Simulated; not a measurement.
# Calculated records

```cif
data_li2h4pt
_symmetry_space_group_name_H-M 'I4/mmm'
_symmetry_Int_Tables_number 139
_cell_length_a 4.7370
_cell_length_b 4.7370
_cell_length_c 5.7099
_cell_angle_alpha 90.000
_cell_angle_beta 90.000
_cell_angle_gamma 90.000
_cell_volume 128.13
loop_
_atom_site_label
_atom_site_type_symbol
_atom_site_symmetry_multiplicity
_atom_site_Wyckoff_symbol
_atom_site_fract_x
_atom_site_fract_y
_atom_site_fract_z
_atom_site_occupancy
Li1 Li 4 d 0.00000 0.50000 0.25000 1
H1 H 8 h 0.24585 0.24585 0.00000 1
Pt1 Pt 2 a 0.00000 0.00000 0.00000 1
_calc_subject 'Lattice dynamics of Li2H4Pt (built on the sites of a database entry of Na2H4Pt)'
_calc_method 'DFT PBEsol, scalar-relativistic, plane waves, PAW'
_calc_program 'unnamed code'
_calc_settings_of_one_run 'cutoff 420 eV, 8×8×8 k-mesh, 4×4×4 q-mesh, fixed occupations'
_calc_cost '5 runs, 6.8 min in all on 8 threads of Arm Neoverse V2, shared host (the runs of this entry)'
_calc_notes 'The structure was built from a prototype and need not be the compound’s stable phase. The program’s warnings: phonon interpolation lacks quadrupole term. The program warns that the interpolation holds no quadrupole term, so branches close to Γ can be off in this crystal. Spin-orbit coupling is left out, which can matter for the heavy elements here. The starting cell was built on a prototype and not taken from a measurement, so the phase need not exist. These are harmonic frequencies at zero temperature: anharmonic shifts, linewidths and thermal expansion are left out.'
_calc_space_group_after_relaxation_within_0p01_a 'I4/mmm'
_calc_volume_per_atom '9.15 Å³'
_calc_gap_on_the_k_mesh '1.74 eV'
_calc_highest_optical_mode_at_the_zone_centre_no_lo_to_term '2081 cm⁻¹'
_calc_top_of_the_zone_centre_spectrum_with_the_field '2081 cm⁻¹'
_calc_lowest_optical_zone_centre_mode '230 cm⁻¹'
_calc_mean_high_frequency_dielectric_constant '4.98'
_calc_mean_static_dielectric_constant '9.67'
_calc_largest_born_charge_third_of_the_trace '-1.18 e'
_calc_lowest_mode_on_the_q_mesh_acoustic_modes_at_gamma_apart '26.3 cm⁻¹'
_calc_highest_frequency_on_the_path_or_at_a_solved_wavevector '2086 cm⁻¹'
_calc_zero_point_energy_per_atom '134 meV'
_calc_heat_capacity_at_300_k '14.1 J/(mol atoms K)'
_calc_vibrational_entropy_at_300_k '15.9 J/(mol atoms K)'
_calc_debye_temperature_second_moment '1798 K'
_calc_imaginary_modes_on_the_4x4x4_q_mesh 'none'
```

[Logs are printed without paths, hosts, clocks, repeated set-up lines and the standing remarks that a program may print on its own settings, such as how far it seeks lower states.]

[Hosts, paths, dates, database ids (printed as entryN), source tags and the programs' standing remarks are cut or masked in the printed files.]
